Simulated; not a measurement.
# Photoemission of a BP sheet with a substitutional Al in every 14 sites, part 3 of 3

Wanted: the XPS lines and the band structure of a BP sheet with a substitutional Al in every 14 sites.

DFT, PBEsol, plane-wave PAW, default files, scalar-relativistic.

So far, gap on the k-mesh (eV): step 2 (the plain sheet) 0.868.

In doubt: the core-hole state may not be the lowest (step 5), which bears on core levels.

### 5. Core levels by total-energy differences

XPS shifts tell sites apart. Each chosen atom gets a core hole in a self-consistent pass of its own.

input.yaml reads:

```yaml
crystal:
  lattice:
    - [8.025, 2.7799415461, 0.0]
    - [-6.42, 5.5598830923, 0.0]
    - [0.0, 0.0, 14.6191390323]
  atoms:
    - { symbol: Al_h, position: [0.0959731234, 0.6184743222, 0.4849142167], spin: 0.3 }
    - { symbol: P_h, position: [0.2329609449, 0.0528827756, 0.4841560881] }
    - { symbol: B_h, position: [0.0419423096, 0.8245890597, 0.484606092], spin: 0.3 }
    - { symbol: P, position: [0.8061595278, 0.7612709014, 0.4832856147] }
    - { symbol: B, position: [0.1961189979, 0.2474318651, 0.4836760522] }
    - { symbol: B_h, position: [0.7626566166, 0.9518187049, 0.4827460129] }
    - { symbol: B, position: [0.3561169728, 0.6724752132, 0.4851172382], spin: 0.3 }
    - { symbol: P_h, position: [0.5285815387, 0.9082697969, 0.4834636168] }
    - { symbol: B, position: [0.6248280822, 0.5183247981, 0.4833419822] }
    - { symbol: P, position: [0.6615719198, 0.3210108892, 0.4826100317] }
    - { symbol: B, position: [0.4670253249, 0.0896346142, 0.4835259626] }
    - { symbol: P, position: [0.3934456287, 0.4814934272, 0.4841357818] }
    - { symbol: P, position: [0.953199064, 0.1858774859, 0.4828251239] }
    - { symbol: B, position: [0.8898894607, 0.3583633115, 0.4826903952], spin: 0.3 }
magnetization:
  spin_polarized: true
kpoints:
  mp_grid: { grid: [6, 6, 1] }
scf:
  occupations: { method: fermi_dirac, width: 0.03 }
  n_extra_bands: 12
hamiltonian:
  xc: pbesol
  pseudopotentials: { kind: paw }
output:
  forces: true
  write_potential: true
  volumetric_format: []
  core_levels:
    shells: { Al_h: "2p", B_h: "1s", P_h: "2p" }
    counted_from: conduction_bottom
efield:
  axis: 3
  dipole_correction: true
```

On the command line:

```console
$ dft run input.yaml --threads 8 --pin off --max-ram 12288MiB --backend cpu --events-out ev --progress --plain --runs-dir out
```

The job ended after 15 min (8 threads of Arm Neoverse N1, shared host; peak memory 3 GiB).

Levels are total-energy differences with one electron taken from the core. The electron stays in the lowest empty state, so these are excitation energies, not binding energies. The hole's nearest image is 8.5 Å away.

```tsv
atom	region	shell	level (eV)	shift (eV)	potential at nucleus, shift (V)	j lines (eV)	doubts
Al1	centre	2p	71.16	-	+0.00	71.44 / 71.02	seeded moment not kept, stability check not made
P2	next shell	2p	128.70	+0.02	+0.02	129.28 / 128.41	-
B3	centre	1s	184.76	-1.02	-0.76	-	stability check not made
B6	far	1s	185.78	+0.00	+0.00	-	stability check not made
P8	next shell	2p	128.68	+0.00	+0.00	129.26 / 128.39	-
```

Levels of p, d and f shells are means over their two j lines, weighted by degeneracy; the splitting comes from the atom's own solve. Shifts count from the last listed atom of each element. With the electron kept in the cell, its attraction to the hole differs by site and enters these shifts. A higher potential at the nucleus binds core electrons more tightly, so that column is a rough initial-state shift.

The P 2p lines of the listed atoms alone (other atoms of the cell aren't counted), as Gaussians 0.3 eV wide, no depth weighting. Table of intensity by P 2p level; read off at these points:

P 2p level (eV), intensity (%) and a bar:
```
   127.80          0 
   127.90          0 
   128.00          1 
   128.10          7 ##
   128.20         30 #########
   128.30         74 ######################
   128.40        100 ##############################
   128.50         73 ######################
   128.60         29 #########
   128.70          6 ##
   128.80          1 
   128.90          1 
   129.00          5 ##
   129.10         21 ######
   129.20         43 #############
   129.27         50 ###############
   129.30         49 ###############
   129.40         30 #########
   129.50         10 ###
   129.60          2 #
   129.70          0 
   129.80          0 
   129.90          0
```

The B 1s lines of the listed atoms alone (other atoms of the cell aren't counted), as Gaussians 0.3 eV wide, no depth weighting. Table of intensity by B 1s level; read off at these points:

```tsv
B 1s level (eV)	intensity (%)
184.20	0.00622
184.30	0.145
184.40	1.81
184.50	12.3
184.60	44.9
184.70	88.9
184.76	100.0
184.80	95.3
184.90	55.4
185.00	17.4
185.10	2.95
185.20	0.274
185.30	0.0912
185.40	1.11
185.50	8.55
185.60	35.8
185.70	81.0
185.79	99.7
185.80	99.0
185.90	65.4
186.00	23.4
186.10	4.54
186.20	0.476
186.30	0.0271
186.40	8.4e-4
```

No moment survives the cycle: this start ends non-magnetic.

### 6. Constant-energy maps

Analysers record intensity over the zone at fixed energy, so the same weights are taken on a square grid of wave vectors.

input.yaml reads:

```yaml
crystal:
  lattice:
    - [8.025, 2.7799415461, 0.0]
    - [-6.42, 5.5598830923, 0.0]
    - [0.0, 0.0, 14.6191390323]
  atoms:
    - { symbol: Al, position: [0.0959731234, 0.6184743222, 0.4849142167], spin: 0.3 }
    - { symbol: P, position: [0.2329609449, 0.0528827756, 0.4841560881] }
    - { symbol: B, position: [0.0419423096, 0.8245890597, 0.484606092], spin: 0.3 }
    - { symbol: P, position: [0.8061595278, 0.7612709014, 0.4832856147] }
    - { symbol: B, position: [0.1961189979, 0.2474318651, 0.4836760522] }
    - { symbol: B, position: [0.7626566166, 0.9518187049, 0.4827460129] }
    - { symbol: B, position: [0.3561169728, 0.6724752132, 0.4851172382], spin: 0.3 }
    - { symbol: P, position: [0.5285815387, 0.9082697969, 0.4834636168] }
    - { symbol: B, position: [0.6248280822, 0.5183247981, 0.4833419822] }
    - { symbol: P, position: [0.6615719198, 0.3210108892, 0.4826100317] }
    - { symbol: B, position: [0.4670253249, 0.0896346142, 0.4835259626] }
    - { symbol: P, position: [0.3934456287, 0.4814934272, 0.4841357818] }
    - { symbol: P, position: [0.953199064, 0.1858774859, 0.4828251239] }
    - { symbol: B, position: [0.8898894607, 0.3583633115, 0.4826903952], spin: 0.3 }
magnetization:
  spin_polarized: true
kpoints:
  mp_grid: { grid: [6, 6, 1] }
scf:
  occupations: { method: fermi_dirac, width: 0.03 }
  n_extra_bands: 14
hamiltonian:
  xc: pbesol
  pseudopotentials: { kind: paw }
output:
  forces: true
  write_potential: true
  volumetric_format: []
  eigenstates:
    kpoints:
      - [-0.4092435, 0.1917854, 0.0]
      - [-0.2303052, 0.0486349, 0.0]
      - [-0.051367, -0.0945158, 0.0]
      - [0.1275716, -0.2376664, 0.0]
      - [0.3065098, -0.3808171, 0.0]
      - [0.485448, 0.4760322, 0.0]
      # [... 213 more points ...]
      - [-0.1789382, 0.1431507, 0.0]
      - [0.0, 0.0, 0.0]
    e_range: [-3.0, 1.5]
    unfold: { supercell_matrix: [[3, 1, 0], [-1, 2, 0], [0, 0, 1]] }
efield:
  axis: 3
  dipole_correction: true
```

Wall time 12 min (8 threads); peak memory 8.8 GiB.

A(k, E = +0.00 eV), total over kx and ky. Zero: valence-band maximum; centre [0, 0, 0]; axes [1, 0, 0], [0, 1, 0].

Ten even steps from '_' (0.30 eV⁻¹) to '@' (5.74 eV⁻¹):
```
________..____________________..__________
________..........__________....__________
____________..__....__........__..________
__________....______________......________
__________..____________________..________
________..________________________..______
__________________________________________
____..______________..____________..______
__..____________....::....__________..____
....____________::==**==::__________......
..__..__________::**@@**::__________..__..
......__________::==**==::____________....
____..__________....::....____________..__
______..____________..______________..____
__________________________________________
______..________________________..________
________..____________________..__________
________......______________....__________
________..__........__....__..____________
__________....__________..........________
__________..____________________..________
```
Columns: kx (Å⁻¹) from -1.40 to 1.40; rows upwards: ky (Å⁻¹) from -1.40 to 1.40.

A(k, E = -0.50 eV), total over kx and ky. Zero: valence-band maximum; centre [0, 0, 0]; axes [1, 0, 0], [0, 1, 0].

Values in eV⁻¹, 12 rows by 16 columns, each cell a mean:
```
0.56 0.47 1.14 1.14 1.47 1.20 1.02 0.96 0.90 0.69 1.26 1.09 1.13 0.51 0.18 0.34
0.36 0.20 0.67 0.88 0.53 1.03 1.03 1.67 1.72 1.16 1.04 0.53 0.81 0.87 0.25 0.42
0.39 0.26 0.78 1.14 1.23 0.98 0.40 0.56 0.73 0.79 0.92 1.32 1.14 1.19 0.53 0.52
0.51 0.99 2.16 1.49 0.71 0.33 0.21 0.38 0.57 0.34 0.16 0.29 1.38 2.19 0.84 0.23
1.13 1.18 1.28 0.50 0.42 0.62 0.73 0.81 0.87 0.65 0.45 0.45 0.74 1.45 1.25 0.89
0.73 0.85 0.82 0.20 0.26 0.63 0.84 0.71 0.71 0.84 0.74 0.44 0.40 1.27 0.83 0.73
0.73 0.83 1.27 0.40 0.44 0.74 0.84 0.71 0.71 0.84 0.63 0.26 0.20 0.82 0.85 0.73
0.89 1.25 1.45 0.74 0.45 0.45 0.65 0.87 0.81 0.73 0.62 0.42 0.50 1.28 1.18 1.13
0.23 0.84 2.19 1.38 0.29 0.16 0.34 0.57 0.38 0.21 0.33 0.71 1.49 2.16 0.99 0.51
0.52 0.53 1.19 1.14 1.32 0.92 0.79 0.73 0.56 0.40 0.98 1.23 1.14 0.78 0.26 0.39
0.42 0.25 0.87 0.81 0.53 1.04 1.16 1.72 1.67 1.03 1.03 0.53 0.88 0.67 0.20 0.36
0.34 0.18 0.51 1.13 1.09 1.26 0.69 0.90 0.96 1.02 1.20 1.47 1.14 1.14 0.47 0.56
```
Columns: kx (Å⁻¹) from -1.40 to 1.40; rows upwards: ky (Å⁻¹) from -1.40 to 1.40.

Edge weights, by row:

```tsv
state (among the solved points)	E (eV)	k1	k2	k3	weight
valence top	0	0	0	0	0.673
valence top	0	0.7143	0.8571	0	0.075
valence top	0	0.2857	0.1429	0	0.075
valence top	0	0.8571	0.4286	0	0.044
conduction bottom	0.509	0.8571	0.4286	0	0.16
conduction bottom	0.509	0.1429	0.5714	0	0.16
conduction bottom	0.509	0.2857	0.1429	0	0.16
conduction bottom	0.509	0.7143	0.8571	0	0.16
```

In the map at +0.00 eV the intensity peaks 0.00 Å⁻¹ from the map's centre (the map runs past the first zone), and 2 % of the points pass 30 % of that peak; the grid step of 0.14 Å⁻¹ is coarse against sharp contours.

### 7. Summary of results

```json
{"ionisation potential": "5.41 eV", "electron affinity (Kohn–Sham)": "4.90 eV", "P core shifts among the listed atoms, from the last listed one": "+0.00 to +0.02 eV", "B core shifts among the listed atoms, from the last listed one": "-1.02 to +0.00 eV"}
```

The valence top of a BP sheet with a substitutional Al in every 14 sites lies 5.41 eV below the vacuum and the lowest empty level 4.90 eV. Core shifts: P +0.00 to +0.02 eV; B -1.02 to +0.00 eV. Among the sites run, the most bound B 1s level is that of B6 (far), bonded to 3 P; the least bound, 1.02 eV shallower, that of B3 (centre), bonded to 2 P and 1 Al. These are excitation energies with the electron kept in the cell, so its attraction to the hole, which differs by site, enters the order. At 21.2 eV the valence spectrum has its highest listed peaks within 10.8 eV at 0.2 eV (B 2p), 1.3 eV (B 2p), 2.1 eV (B 2p), 3.1 eV (B 2p) and 4.3 eV (B 2p). At 1486.7 eV the valence spectrum has its highest listed peaks within 13 eV at 2.1 eV (P 3p), 3.1 eV (P 3p), 10.5 eV (P 3s), 11.6 eV (P 3s) and 12.6 eV (P 3s). The shell named is the one with most of the intensity, cross sections included, not always the one with most states there. In the main run, from 1486.7 eV towards hard X-rays the P 3s share grows by 23 points, as its cross section falls more slowly with photon energy than those of the shells it gains on. The affinity uses the Kohn–Sham gap, which is too small, so the true affinity is lower and the true ionisation potential usually higher.

[Logs are printed without paths, hosts, clocks, repeated set-up lines and the standing remarks that a program may print on its own settings, such as how far it seeks lower states.]

[Hosts, paths, dates, database ids (printed as entryN), source tags and the programs' standing remarks are cut or masked in the printed files.]

[Maps of the electrostatic potential energy from the program leave out the sawtooth potential of an applied field or a dipole correction, so their vacuum need not be flat; work functions include it.]
